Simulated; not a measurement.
Computed results, one entry a study.

```
Stack of 1T-TiSeTe under TaGe2P4, shifted by two thirds of the diagonal in a per
1.0
     3.52073    0.00000    0.00000
    -1.76037    3.04905    0.00000
     0.00000    0.00000   33.44060
Te Ti Se P Ge Ta
1 1 1 4 2 1
Direct
  0.66667 0.33333 0.26913
  0.00000 0.00000 0.32475
  0.33333 0.66667 0.36825
  0.66667 0.33333 0.44271
  0.00000 0.00000 0.54390
  0.00000 0.00000 0.62950
  0.66667 0.33333 0.73087
  0.00000 0.00000 0.47503
  0.00000 0.00000 0.69850
  0.66667 0.33333 0.58665
# method: plane-wave DFT, PBEsol-D3(BJ), built-in PAW (and 2 further levels or steps)
# program: unnamed code
# settings of one run: cutoff 420 eV, 18×18×1 k-mesh, smearing width 0.05 eV, 2 layers, PAW set soft 2
# cost: 11 runs, 12 min in all on 4 threads of Intel Xeon Platinum 8488C (Sapphire Rapids), shared host (the runs of this entry)
# notes: The program’s warnings: xc potential rough in thin density. There is no gap over 0.03 eV, with or without the field. The first relaxation ran with spin and lost its moment, and the later runs have none; other magnetic states were not tried. Spin-orbit coupling is left out, which matters for the bands of elements this heavy. The outer anions sit over the metal atoms, one of several polytypes of such layers and not the lowest for every compound.
# gap without field: none
# work function, upper face: 5.46 eV
# step between the vacuum levels: 0.651 eV
# equivalent conductor thickness, atoms held: 17.8 Å
# equivalent conductor thickness, atoms relaxed: 17.8 Å
```

[Logs are printed without paths, hosts, clocks, repeated set-up lines and the standing remarks that a program may print on its own settings, such as how far it seeks lower states.]

[Hosts, paths, dates, database ids (printed as entryN), source tags and the programs' standing remarks are cut or masked in the printed files.]

[Maps of the electrostatic potential energy from the program leave out the sawtooth potential of an applied field or a dipole correction, so their vacuum need not be flat; planar profiles and work functions include it.]
